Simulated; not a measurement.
# Bi on Zr(0001), fcc start, 2x2 cell: photoemission fingerprints, part 2 of 2

Aim: how the adsorbate changes the work function, the valence spectrum and the core levels in Bi on Zr(0001), fcc start, 2x2 cell.

DFT, PBE, plane-wave PAW, default files, scalar-relativistic.

So far, work function, upper face (eV): step 2 (the clean face) 4.16; step 3 (relaxing the atoms) 4.56.

## (4) Bands by layer (continued)

Peaks of A(k,E) at the labelled points: for each region the eleven nearest the zero at most, each over 6 % of that point's highest, less those above the energy where the solved bands run out; weight and spread sum the levels within three half widths or 0.3 eV, so near peaks share levels. Peaks of the spectral function, the first 40 of 81 rows:

```
point  weight on  E (eV)  A (1/eV)  weight near the peak  rms spread of levels (eV)
    K      total   -1.74     3.282                  3.58                      0.218
    K      total    -1.3     7.286                 4.834                      0.168
    K      total   -0.78     4.749                  3.37                      0.204
    K      total    0.08     8.239                 4.937                      0.113
    K      total    1.06     1.149                 0.484                      0.191
    K        top   -1.34     1.697                 1.285                      0.203
    K        top   -0.44     1.089                 1.364                      0.299
    K        top       0     2.393                 1.428                      0.169
    K        top    1.08     0.723                 0.411                      0.189
    K        top    1.54     0.386                 0.211                      0.119
    K     middle   -1.74     1.422                 1.322                      0.216
    K     middle   -1.28     2.708                 1.996                      0.178
    K     middle   -1.06     2.278                  2.22                      0.206
    K     middle    0.06     1.545                 0.865                      0.115
    K     bottom    -1.3     2.901                 1.657                      0.129
    K     bottom   -0.76     2.565                 1.391                      0.148
    K     bottom    0.14     4.768                 2.774                       0.09
    Γ      total    -5.2     2.195                 0.988                          0
    Γ      total   -4.32     2.232                 0.975                          0
    Γ      total   -3.42     2.406                 1.951                      0.212
    Γ      total      -3     2.417                 1.997                      0.223
    Γ      total   -0.14     2.971                 2.039                      0.214
    Γ      total    0.22     3.441                 2.953                      0.286
    Γ      total    0.86     11.85                 8.423                      0.162
    Γ      total    1.32     6.534                 5.115                      0.169
    Γ        top    -5.2     0.263                  0.11                          0
    Γ        top   -4.32     0.641                 0.284                          0
    Γ        top   -3.42     0.797                 0.508                      0.199
    Γ        top   -3.02     0.475                 0.542                       0.24
    Γ        top   -0.42     0.605                 0.307                      0.137
    Γ        top     0.2     1.189                 0.607                      0.178
    Γ        top    0.84     2.875                 2.247                       0.18
    Γ        top    1.02     2.851                 2.589                      0.216
    Γ     middle    -5.2     1.015                 0.468                          0
    Γ     middle   -4.32     0.462                 0.192                          0
    Γ     middle   -3.42     0.507                 0.585                      0.195
    Γ     middle      -3     0.931                 0.596                      0.202
    Γ     middle   -0.14      0.64                 0.322                      0.184
    Γ     middle    0.84     3.715                 2.576                       0.18
    Γ     middle    1.34     1.897                 1.249                      0.168
```

The DOS has structure finer than the step of the table below, so its rows give means over 2 eV, whole bins alone (the curve runs from -29.3 to 1.27 eV). Peaks (eV: height): total -26.5: 105, -21.9: 34.7, 1.0: 34.3; Zr 4d -1.3: 21.0, -0.8: 23.1, 0.3: 25.7, 1.0: 29.8; Zr 5s -4.0: 3.04, -3.2: 5.41, -2.7: 6.70, 0.9: 1.93; Zr 5p* 0.5: 2.11, 0.9: 2.20; Bi 6p -1.3: 2.46, -0.4: 1.97, 0.2: 0.691, 1.2: 0.978.

* holds the states left over by the projection beside any projected weight of its own. The DOS by E, zero at the Fermi level; means over each step; 7 of 8 lines; values in states/eV/cell:

```
E (eV)  total    Zr 4d   Zr 5s   Zr 5p*    Bi 6p    Bi 6s    Bi 5d
   -28   14.5    0.149   0.121        0  0.00614  0.00123  0.00115
   -26   33.5    0.225   0.131        0  0.00763  0.00120  0.00282
   -24      0        0       0        0        0        0        0
   -22   5.00  0.00317  9.0e-4  0.00417   4.1e-6        0     4.99
   -20      0        0       0        0        0        0        0
   -18      0        0       0        0        0        0        0
   -16      0        0       0        0        0        0        0
   -14      0        0       0        0        0        0        0
   -12      0        0       0        0        0        0        0
   -10  1.000   0.0527  0.0691  0.00585  0.00130    0.871        0
    -8      0        0       0        0        0        0        0
    -6  0.114   5.7e-4   0.111  0.00135   4.2e-4   7.9e-4        0
    -4   2.85    0.403    2.30   0.0825   0.0487   0.0173   1.4e-4
    -2   18.7     14.1    3.12    0.425     1.08   0.0341  0.00142
     0   26.1     22.1    1.71     1.45    0.807   0.0129   8.0e-4
```

Sums over each group's atoms; a table of it gives point samples, which can step over narrow peaks. The DOS of the group by E, zero at the Fermi level; 7 of 15 lines; values in states/eV:

| E (eV) | other layers: Zr 4d | layer 1: Zr 4d | layer 3: Zr 4d | layer 2: Zr 4d | other layers: Zr 5s | adsorbate: Bi 6p | layer 1: Zr 5s |
| --- | --- | --- | --- | --- | --- | --- | --- |
| -28 | 0 | 0 | 0 | 0 | 0 | 0 | 0 |
| -26 | 2.5e-4 | 0.00100 | 7.9e-4 | 0.00119 | 1.2e-4 | 7.4e-5 | 4.6e-4 |
| -24 | 0 | 0 | 0 | 0 | 0 | 0 | 0 |
| -22 | 0 | 0.0124 | 0 | 5.0e-5 | 0 | 1.5e-5 | 0.00356 |
| -20 | 0 | 0 | 0 | 0 | 0 | 0 | 0 |
| -18 | 0 | 0 | 0 | 0 | 0 | 0 | 0 |
| -16 | 0 | 0 | 0 | 0 | 0 | 0 | 0 |
| -14 | 0 | 0 | 0 | 0 | 0 | 0 | 0 |
| -12 | 0 | 0 | 0 | 0 | 0 | 0 | 0 |
| -10 | 0 | 0.219 | 1.9e-5 | 9.2e-4 | 2.7e-6 | 0.00543 | 0.287 |
| -8 | 0 | 0 | 0 | 0 | 0 | 0 | 0 |
| -6 | 0 | 0 | 0 | 0 | 0 | 0 | 0 |
| -4 | 0.0522 | 0.0578 | 0.0464 | 0.0478 | 0.616 | 0.0369 | 0.530 |
| -2 | 3.37 | 3.10 | 4.77 | 4.34 | 1.11 | 0.866 | 0.763 |
| 0 | 7.61 | 5.75 | 4.19 | 4.21 | 0.873 | 0.521 | 0.451 |

Simulated valence spectra by photon energy, shown to 13 eV, since a deeper line would dwarf them at some energies; the 100 % can be that line's tail at the edge; this run's widths, added to any smearing of the DOS itself: Gaussian 0.6 eV, Lorentzian 0.1 eV. The intensity by binding energy, zero at the Fermi level; values in % of the maximum within 13 eV:

| binding energy (eV) | 21.2 eV | 40.8 eV | 1486.7 eV | 8047.8 eV |
| --- | --- | --- | --- | --- |
| -1 | 1.27 | 1.29 | 1.36 | 1.06 |
| 0 | 47.2 | 46.7 | 47.7 | 30.3 |
| 1 | 99.8 | 99.3 | 99.5 | 72.2 |
| 2 | 77.8 | 78.3 | 82.0 | 73.4 |
| 3 | 22.6 | 23.9 | 31.9 | 55.6 |
| 4 | 2.13 | 2.74 | 7.89 | 26.1 |
| 5 | 0.498 | 0.726 | 2.68 | 9.43 |
| 6 | 0.217 | 0.271 | 0.426 | 0.775 |
| 7 | 0.143 | 0.195 | 0.320 | 0.572 |
| 8 | 0.108 | 0.162 | 0.320 | 0.726 |
| 9 | 0.154 | 0.178 | 0.735 | 3.04 |
| 10 | 2.93 | 1.52 | 17.8 | 95.8 |
| 11 | 0.0910 | 0.154 | 0.537 | 1.91 |
| 12 | - | 0.143 | 0.337 | 0.733 |

Maxima picked by a test of local sharpness, so broad peaks and shoulders can be missing; peaks within 0.45 eV of a curve's cut are left out. Valence peaks, by row:

```csv
photon energy (eV),binding energy (eV),height (% of the maximum within 13 eV),main shell,its share (%)
21.2,0.9,100,Zr 4d,93.94
40.8,26.75,656.9,Zr 4p,99.44
40.8,21.9,338.9,Bi 5d,99.82
40.8,1.2,100,Zr 4d,90.68
1487,26.75,1894,Zr 4p,99.75
1487,21.9,581,Bi 5d,99.73
1487,9.9,18.53,Bi 6s,91.8
1487,0.9,100,Zr 4d,88.96
8048,26.75,2738,Zr 4p,99.75
8048,21.9,1075,Bi 5d,99.79
8048,9.9,100,Bi 6s,97.46
8048,2.35,78.13,Zr 5s,57.06
8048,1.3,75.62,Bi 6p,52.4
```

The planar mean, electrostatic potential oscillates, so the rows of the table below give means over windows of 2.6 Å about each position, cut where the curve ends. Its maxima inside the range that stand out by 2 % of the span (Å: eV): 8.7: -0.0713, 11.3: 0.0472, 13.9: -0.743, 16.7: 0.347. Its minima: 7.5: -18.1, 10.1: -17.9, 12.7: -17.8, 15.2: -17.6, 17.5: -2.41.

From the Fermi level. Table of planar mean, electrostatic potential by z; means over each step:

| z (Å) | planar mean, electrostatic potential (eV) |
| --- | --- |
| 1.30 | 4.24 |
| 3.90 | 4.10 |
| 6.50 | -5.14 |
| 9.10 | -8.27 |
| 11.70 | -7.90 |
| 14.30 | -8.88 |
| 16.90 | -2.52 |
| 19.50 | 4.07 |
| 22.10 | 4.56 |

Shapes are the site's partial DOS without matrix elements, which overweights lines from ligand s bands. Intensity, Zr L-beta2 against emission energy less the core level's binding energy, zero at the Fermi level; read off at these points:

emission energy less the core level's binding energy (eV), intensity, Zr L-beta2 (% of the unpolarised maximum) and a bar:
```
    -29.0        0.5 
    -28.0        1.1 
    -27.0        2.4 #
    -26.0        1.4 
    -25.0        0.6 
    -24.0        0.4 
    -23.0        0.3 
    -22.0        0.3 
    -21.0        0.3 
    -20.0        0.3 
    -19.0        0.4 
    -18.0        0.4 
    -17.0        0.4 
    -16.0        0.5 
    -15.0        0.6 
    -14.0        0.7 
    -13.0        0.8 
    -12.0        1.0 
    -11.0        1.2 
    -10.0        1.7 
     -9.0        1.9 
     -8.0        2.4 #
     -7.0        3.3 #
     -6.0        5.0 #
     -5.0        8.6 ##
     -4.0       17.8 #####
     -3.0       45.1 #############
     -2.0       85.4 ##########################
     -1.1       99.9 ##############################
     -1.0       99.6 ##############################
      0.0       64.2 ###################
      1.0       22.9 #######
```

Sums over each group's atoms; left-over states aren't shared out by site. Site centres, by row:

```
       group  element  shell  occupied states  centre of occupied part (eV)  centre up to the window's top (eV)
   adsorbate       Bi     6s            1.866                        -9.489                              -9.409
   adsorbate       Bi     6p            3.437                        -1.583                              -1.169
   adsorbate       Bi     5d            9.995                        -21.91                              -21.91
     layer 1       Zr     5s            3.223                         -3.68                              -3.026
     layer 1       Zr     4p            23.67                         -26.9                               -26.9
     layer 1       Zr     4d            12.27                        -1.744                             -0.7247
     layer 2       Zr     5s             3.24                        -3.967                              -3.421
     layer 2       Zr     4p            23.63                        -26.63                              -26.63
     layer 2       Zr     4d            12.63                        -1.858                             -0.9113
     layer 3       Zr     5s            3.278                        -3.891                              -3.337
     layer 3       Zr     4p            23.66                        -26.68                              -26.68
     layer 3       Zr     4d             12.5                        -1.813                             -0.8924
other layers       Zr     5s            3.651                        -3.024                              -2.414
other layers       Zr     4p            23.73                           -27                                 -27
other layers       Zr     4d            12.21                         -1.49                             -0.5945
```

Recipe: projected DOS times atomic cross section and asymmetry factor (linear light, 0° from the polarisation), occupied states only, Fermi edge at 300 K, a Lorentzian width of 0.1 eV growing by 0 eV per eV of binding energy, and a resolution of 0.6 eV. Each atom is damped by exp[−depth/(λ cos θ)], θ = 0° from the normal, λ from the universal curve. Curves are cut 10 eV under the photon energy, above any shell that the free atom's threshold puts out of reach, or at the lower edge of the window: 11.2 eV at 21.2 eV, 29.4 eV at 40.8 eV, 29.4 eV at 1486.7 eV and 29.4 eV at 8047.8 eV. A star in tables and legends marks shells that hold the states left over by the projection (0.7 % of the filled ones), a stand-in for orbitals that the files don't project on. Matrix elements of the solid and inelastic losses aren't modelled, nor non-dipole terms, which matter above 3 keV.

How the area divides among the shells (%):

| shell | 21.2 eV | 40.8 eV | 1486.7 eV | 8047.8 eV |
| --- | --- | --- | --- | --- |
| Bi 6s | 0.7 | 0.0 | 0.5 | 1.9 |
| Bi 6p | 5.6 | 1.4 | 0.5 | 1.8 |
| Bi 5d | 0.0 | 20.7 | 15.6 | 19.4 |
| Zr 5s | 0.3 | 0.3 | 1.1 | 3.1 |
| Zr 4p | 0.0 | 59.1 | 74.5 | 72.5 |
| Zr 4d | 93.3 | 18.4 | 7.7 | 1.2 |

Regions along c: top from 14.1 to 21.5 Å, middle from 10.7 to 14.1 Å, bottom from 3.5 to 10.7 Å.

States with weight above 0.08 nearest the zero at Γ of the zone, within the window kept, -5.2 to 1.6 eV (levels that the program groups as degenerate share a row):

| E (eV) | weight, total | weight, top | weight, middle | weight, bottom |
| --- | --- | --- | --- | --- |
| -0.46 | 0.20 | 0.17 | 0.02 | 0.01 |
| -0.15 | 0.95 | 0.08 | 0.21 | 0.67 |
| 0.18 | 0.76 | 0.35 | 0.08 | 0.33 |
| 0.40 | 0.38 | 0.09 | 0.11 | 0.18 |
| 0.57 | 0.80 | 0.04 | 0.18 | 0.57 |
| 0.71 | 0.83 | 0.24 | 0.34 | 0.25 |
| 0.81 | 0.93 | 0.38 | 0.34 | 0.21 |
| 0.81 | 0.94 | 0.38 | 0.35 | 0.21 |
| 0.86 | 0.89 | 0.03 | 0.28 | 0.58 |
| 0.87 | 0.90 | 0.03 | 0.29 | 0.57 |

The largest force component on a free atom is 0.025 eV/Å, so the atoms are at rest for these settings too. At the Fermi level the DOS is 25.58 states/eV a cell, and on the broadened curves Zr 4d holds 85 % of the total there.

## (5) With spin–orbit coupling

This step: DFT, PBE, plane-wave PAW, default files, with spin-orbit coupling.

Spin–orbit coupling splits and shifts levels of heavy atoms, so the bands are solved again with spinors.

File input.yaml:

```yaml
crystal:
  lattice:
    - [6.46, 0.0, 0.0]
    - [3.23, 5.5945241084, 0.0]
    - [0.0, 0.0, 24.605]
  atoms:
    - { symbol: Bi, position: [0.1686436032, 0.1666573047, 0.7128493837] }
    - { symbol: Zr, position: [-0.0035310213, -0.0034357093, 0.6170296184] }
    - { symbol: Zr, position: [0.5074777587, -0.0037837708, 0.6167509077] }
    - { symbol: Zr, position: [-0.0037061144, 0.5072269821, 0.6168927138] }
    - { symbol: Zr, position: [0.4995075664, 0.5000119625, 0.6253156564] }
    - { symbol: Zr, position: [0.8248063541, 0.3373670374, 0.5187716834] }
    - { symbol: Zr, position: [0.3369328871, 0.3374200554, 0.5186205775] }
    - { symbol: Zr, position: [0.8333450465, 0.8333363291, 0.514448418] }
    - { symbol: Zr, position: [0.336905486, 0.8252423588, 0.5186945136] }
    - { symbol: Zr, position: [0.0, 0.0, 0.409876041] }
    - { symbol: Zr, position: [0.5, 0.0, 0.409876041] }
    - { symbol: Zr, position: [0.0, 0.5, 0.409876041] }
    - { symbol: Zr, position: [0.5, 0.5, 0.409876041] }
    - { symbol: Zr, position: [0.833333333, 0.333333333, 0.304816094] }
    - { symbol: Zr, position: [0.333333333, 0.333333333, 0.304816094] }
    - { symbol: Zr, position: [0.833333333, 0.833333333, 0.304816094] }
    - { symbol: Zr, position: [0.333333333, 0.833333333, 0.304816094] }
kpoints:
  mp_grid: { grid: [6, 6, 1] }
  band_path:
    path:
      - [0.6666666666667, 0.3333333333333, 0.0]
      - [0.0, 0.0, 0.0]
      - [0.5, 0.0, 0.0]
      - [0.6666666666667, 0.3333333333333, 0.0]
    npoints: 20
scf:
  occupations: { method: fermi_dirac, width: 0.05 }
  n_extra_bands: 50
hamiltonian:
  xc: pbe
  pseudopotentials: { kind: paw_fr }
output:
  forces: true
  write_potential: true
  volumetric_format: []
  fatbands: true
efield:
  axis: 3
  dipole_correction: true
magnetization:
  noncollinear: true
  spin_orbit: true
```

Run with:

```
$ dft run input.yaml --threads 8 --pin off --max-ram 20480MiB --backend cpu --events-out ev --progress --plain --runs-dir out
```

Elapsed: 30 min, on 8 threads of Arm Neoverse V2, shared host; peak memory 16 GiB.

The run was cut off at the time limit after its SCF cycle had converged; no result of it is taken.

## (6) Spin texture

With spinors each state has a spin direction, which spin-resolved photoemission measures; a small grid round the zone centre shows its winding.

input.yaml: that of step 5 with these lines changed.

```diff
@@ -27,7 +27,12 @@
     path:
-      - [0.6666666666667, 0.3333333333333, 0.0]
-      - [0.0, 0.0, 0.0]
-      - [0.5, 0.0, 0.0]
-      - [0.6666666666667, 0.3333333333333, 0.0]
-    npoints: 20
+      - [-0.2570352, -0.3511167, 0.0]
+      - [-0.1927764, -0.3189873, 0.0]
+      - [-0.1285176, -0.2868578, 0.0]
+      - [-0.0642588, -0.2547284, 0.0]
+      - [0.0, -0.222599, 0.0]
+      - [0.0642588, -0.1904696, 0.0]
+      # [... 73 more points ...]
+      - [0.1927764, 0.3189873, 0.0]
+      - [0.2570352, 0.3511167, 0.0]
+    npoints: 1
 scf:
```

The job ended after 20 min (8 threads; peak memory 16 GiB).

The run was cut off at the time limit after its SCF cycle had converged; no result of it is taken.

## (7) Results

- work function: 4.56 eV (other face 4.18 eV)
- change from the clean face: +0.41 eV
- Zr 4d centre of the filled part above −10 eV, from the plotted curve, layer 1: -1.34 eV
- Zr 4d centre of the filled part above −10 eV, from the plotted curve, layer 3: -1.39 eV

In words: The Fermi level of Bi on Zr(0001), fcc start, 2x2 cell lies 4.56 eV (other face 4.18 eV) below the vacuum, a change of +0.41 eV from the clean face. The sign fits the charge transfer: Bi is more electronegative than the metal and draws charge outwards, a dipole that raises the barrier. Only the strongest levels a point were stored, too few to count surface states. After relaxation Bi1 stands 2.31 Å above the top layer, bonded to 3 Zr atoms at 3.03 Å. The bare lower face differs from the lower face of the clean 1×1 slab by 0.01 eV, a measure of the error from mesh and slab. A full set of core levels wasn't obtained in this session. At 21.2 eV the valence spectrum has its highest listed peak within 10.8 eV at 0.9 eV (Zr 4d). At 1486.7 eV the valence spectrum has its highest listed peak within 13 eV at 0.9 eV (Zr 4d), and the deeper Zr 4p line at 26.8 eV is higher still (without the spin–orbit splitting that a measurement shows). The shell named is the one with most of the intensity, cross sections included, not always the one with most states there. Semilocal functionals put filled localised shells such as Bi 5d too near the top of the filled states. Spin–orbit coupling is left out, which matters for the heavy atoms here. The slab's own atoms span 7.9 Å, so bulk bands appear as a few quantum-well levels, and states of the two faces can mix. The program warns of density or levels in the vacuum in some of these runs, so vacuum levels and energy differences can be a little off.

[Logs are printed without paths, hosts, clocks, repeated set-up lines and the standing remarks that a program may print on its own settings, such as how far it seeks lower states.]

[Hosts, paths, dates, database ids (printed as entryN), source tags and the programs' standing remarks are cut or masked in the printed files.]

[Maps of the electrostatic potential energy from the program leave out the sawtooth potential of an applied field or a dipole correction, so their vacuum need not be flat; work functions include it.]
